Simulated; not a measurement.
# 1 ML Mn on Rh(001), 2 substrate layers: parallel and opposed starts, part 2 of 2

Wanted: the moments of 1 ML Mn on Rh(001), 2 substrate layers and the energy of each order that was tried.

Plane-wave spin-polarised DFT; first run at PBE; each input names its own settings.

So far, largest site moment (μB): step 4 (start 1: ferro +) 3.67.

## (5) Run 2 (antiferro q=(1/2,1/2,0) +−)

Level of this step: PBE; plane-wave spin-polarised DFT, collinear, PAW, self-consistent single point; PAW set soft_1.

Wavevectors q are in fractions of the reciprocal vectors of the first cell as typed.

Opposed moments come next; the k mesh has the same density, so that energies compare.

This order needs a doubled cell of 6 atoms.

input.yaml

```yaml
crystal:
  lattice:
    - [5.36793, 0.0, 0.0]
    - [2.683965, 2.683965, 0.0]
    - [0.0, 0.0, 17.692458]
  atoms:
    - { symbol: Rh, position: [0.0, 0.0, 0.39497315] }
    - { symbol: Rh, position: [0.5, 0.0, 0.39497315] }
    - { symbol: Rh, position: [0.0, 0.5, 0.50278554] }
    - { symbol: Rh, position: [0.5, 0.5, 0.50278554] }
    - { symbol: Mn, position: [0.0, 0.0, 0.60515933], spin: 3.5 }
    - { symbol: Mn, position: [0.5, 0.0, 0.60515933], spin: -3.5 }
magnetization:
  spin_polarized: true
kpoints:
  mp_grid: { grid: [7, 14, 1] }
hamiltonian:
  xc: pbe
  pseudopotentials: { kind: paw, paw: { folder: soft_1 } }
scf:
  occupations: { method: fermi_dirac, width: 0.1 }
  lower_state_search: "off"
checkpoint:
  write: ground.run
  compress: false
  write_wavefunctions: false
  write_every: 100000
```

Started as:

```console
$ dft run input.yaml --threads 4 --pin off --max-ram 8192MiB --backend cpu --events-out ev --progress --plain --runs-dir out
```

Numbers of over 12 decimals in the logs are rounded to 6 here.

Output:

```text
[...]
Crystal: 6 atoms, lattice volume = 254.901 Å³
Basis set: ecut = 420 eV, 4971 PW (Γ)
Bands: 63, of which v1, the nominal top of the filled ones, is band 49 counted from 1 (48 counted from 0)
Symmetry: 8 space group operations
[...]
k-points: 20 of 98
[...]
Starting moments: Σ|m| = 7 μB on 2 of 6 sites
Starting magnetic order: antiferromagnet; a translation exchanges its spin sublattices: spin-degenerate at every k-point
[...]
SCF iter   1: F=—  HF=-33410.992138 eV  |F-HF|=—  |Δ(HF+E_count)|=         —  Δρ=7.96e-2 (↑7.96e-2 ↓7.96e-2)  dr2=2.05e2  dr2_m=1.95e0  M=0.000 μB ∫|m|=5.215 μB  β_m=0.30  ethr=3.10e-3  ⟨swp⟩=8.3  Hψ=5692  notcnv=0  defer=10
[...]
SCF iter  15: F=-33405.854371 eV  HF=-33405.854371 eV  |F-HF|=2.68e-9  |Δ(HF+E_count)|=   1.53e-7  Δρ=1.73e-6 (↑1.73e-6 ↓1.68e-6)  dr2=8.25e-9  dr2_m=5.50e-9  M=0.000 μB ∫|m|=8.247 μB  ethr=1.02e-10  ⟨swp⟩=2.5  Hψ=2425  notcnv=0
SCF 1 converged in 15 iterations: F = -33405.854371 eV  dr2 = 8.25e-9
[...]
SCF converged after 15 iterations
Magnetization: 0.0000 μB (49.0000 up, 49.0000 down)
Absolute magnetization: 8.2887 μB (∫|ρ↑−ρ↓|, with the PAW one-centre terms)
[...]
Per-site moments (μB) at R_I (Å): [(-0.103397, 1.107136), (0.103397, 1.107136), (-4.1121300243092624e-16, 1.082169), (3.404409644681061e-16, 1.082169), (3.606630, 1.082169), (-3.606630, 1.082169)]
Free energy (F): -33405.854371 eV
[...]
Internal energy: -33405.550313 eV  (E = F + TS)
E sigma→0 (E₀):  -33405.702342 eV
Entropy (-TS):   -0.304059 eV (-50.676 meV/atom)
Fermi energy:    3.466850 eV
[...]
```

Wall time 9.7 s (4 threads of Intel Xeon Platinum 8259CL at 2.50GHz (Skylake/Cascade Lake), shared host); peak memory 0.88 GiB.

Site moment by atom:

| atom | site moment (μB) |
| --- | --- |
| Rh1 | -0.10 |
| Rh2 | 0.10 |
| Rh3 | 0.00 |
| Rh4 | 0.00 |
| Mn5 | 3.61 |
| Mn6 | -3.61 |

The run ends antiferromagnetic, with moments up to 3.61 μB, 115 meV an atom below the first run in free energy.

## (6) Run 3 (antiferro q=(0,1/2,0) +−)

A self-consistent run from these starting moments shows which magnetic state they lead to.

This order needs a doubled cell of 6 atoms.

This run holds the same structure in another cell (a 5.368 → 2.684 Å, b 3.796 → 5.368 Å, γ 45.0 → 90.0°).

input.yaml, the sections that differ from step 5:

```yaml
crystal:
  lattice:
    - [2.683965, 0.0, 0.0]
    - [0.0, 5.36793, 0.0]
    - [0.0, 0.0, 17.692458]
  atoms:
    - { symbol: Rh, position: [0.0, 0.0, 0.39497315] }
    - { symbol: Rh, position: [0.0, 0.5, 0.39497315] }
    - { symbol: Rh, position: [0.5, 0.25, 0.50278554] }
    - { symbol: Rh, position: [0.5, 0.75, 0.50278554] }
    - { symbol: Mn, position: [0.0, 0.0, 0.60515933], spin: 3.5 }
    - { symbol: Mn, position: [0.0, 0.5, 0.60515933], spin: -3.5 }
kpoints:
  mp_grid: { grid: [14, 7, 1] }
# magnetization, hamiltonian, scf, checkpoint: as in step 5
```

Output:

```text
[...]
Crystal: 6 atoms, lattice volume = 254.901 Å³
Basis set: ecut = 420 eV, 4971 PW (Γ)
Bands: 63, of which v1, the nominal top of the filled ones, is band 49 counted from 1 (48 counted from 0)
Symmetry: 4 space group operations
[...]
k-points: 32 of 98
[...]
Starting moments: Σ|m| = 7 μB on 2 of 6 sites
[...]
Per-site moments (μB) at R_I (Å): [(0.272034, 1.107136), (-0.272034, 1.107136), (-1.2776162055934549e-15, 1.082169), (1.5622420560113792e-15, 1.082169), (3.646162, 1.082169), (-3.646162, 1.082169)]
Free energy (F): -33405.685655 eV
[...]
Internal energy: -33405.391180 eV  (E = F + TS)
E sigma→0 (E₀):  -33405.538418 eV
Entropy (-TS):   -0.294475 eV (-49.079 meV/atom)
Fermi energy:    3.458735 eV
[...]
[key lines of the parts left out:]
SCF converged after 18 iterations
Magnetization: 0.0000 μB (49.0000 up, 49.0000 down)
```

Run time: 14 s. Hardware: 4 threads; peak memory 1 GiB.

Site moment by atom:

| atom | site moment (μB) |
| --- | --- |
| Rh1 | 0.27 |
| Rh2 | -0.27 |
| Rh3 | 0.00 |
| Rh4 | 0.00 |
| Mn5 | 3.65 |
| Mn6 | -3.65 |

The run ends antiferromagnetic, with moments up to 3.65 μB, 87.1 meV an atom below the first run in free energy.

## (7) The states side by side

Lowest of the starts tried; no proof of the ground state. Ranking, by row:

| typed order | final state | order kept | energy over the lowest (meV an atom) | energy (meV a magnetic atom) | largest moment (μB) | net moment (μB a cell) | atoms |
| --- | --- | --- | --- | --- | --- | --- | --- |
| antiferro q=(1/2,1/2,0) +- | antiferromagnetic | yes | 0 | 0 | 3.607 | 0 | 6 |
| antiferro q=(0,1/2,0) +- | antiferromagnetic | yes | 28.12 | 84.36 | 3.646 | 0 | 6 |
| ferro + | ferromagnetic | yes | 115.2 | 345.7 | 3.674 | 4.046 | 3 |

## (8) Against a Heisenberg model

Couplings from a run on the lowest state (constrained moments), the nearest shells, then any above a tenth of the largest J:

| pair | distance (Å) | mean J (meV) | range within the shell (meV) |
| --- | --- | --- | --- |
| Mn–Mn | 2.68 | -30.7 | 0 |
| Mn–Mn | 3.80 | -6.35 | 0 |
| Mn–Mn | 5.37 | 0.886 | 0 |
| Mn–Mn | 6.00 | -0.504 | 0 |
| Mn–Mn | 7.59 | 0.177 | 0 |

With E = −Σ J e·e over ordered pairs, summed pair by pair out to 8.05 Å, the orders cost (meV a magnetic atom):

| typed order | self-consistent | from the couplings |
| --- | --- | --- |
| antiferro q=(1/2,1/2,0) +- | 0.0 | 0.0 |
| antiferro q=(0,1/2,0) +- | 84.4 | 72.3 |
| ferro + | 345.7 | 246.2 |

## (9) Results

```yaml
lowest_state_found: antiferromagnetic (typed antiferro q=(1/2,1/2,0) +−)
largest_site_moment_in_that_state: 3.61 μB
net_moment_a_cell_in_that_state: 0 μB
next_state: antiferromagnetic, 84.4 meV a magnetic atom higher
```

**Reading.** Of the runs that finished, the antiferromagnetic state from the start «antiferro q=(1/2,1/2,0) +−» lies lowest, with moments up to 3.61 μB, 84 meV a magnetic atom below the next, another antiferromagnetic state. The moments on Mn change by no more than 2 % between the orders, so they keep their size. The couplings rank the orders as the self-consistent runs do; the largest miss is 99.5 meV, on an order at 346 meV.

Caveats: Only free energies at a smearing of 0.1 eV are compared; with states at the Fermi level the differences shift at zero width. Only 3 distinct collinear end states were compared; further patterns, canted and longer-period orders are not in the ranking. The program's own search for lower states was off in the run that this rests on.

[Logs and program files are shortened in this print: banners, set-up blocks, solver, clock and traceback lines can be left out without a mark of their own.]

[Logs are printed without paths, hosts, clocks, repeated set-up lines and the standing remarks that a program may print on its own settings, such as how far it seeks lower states.]

[Hosts, paths, dates, database ids (printed as entryN), source tags and the programs' standing remarks are cut or masked in the printed files.]

[Where a cell is said to come from a database of computed structures, the database is the Materials Project.]
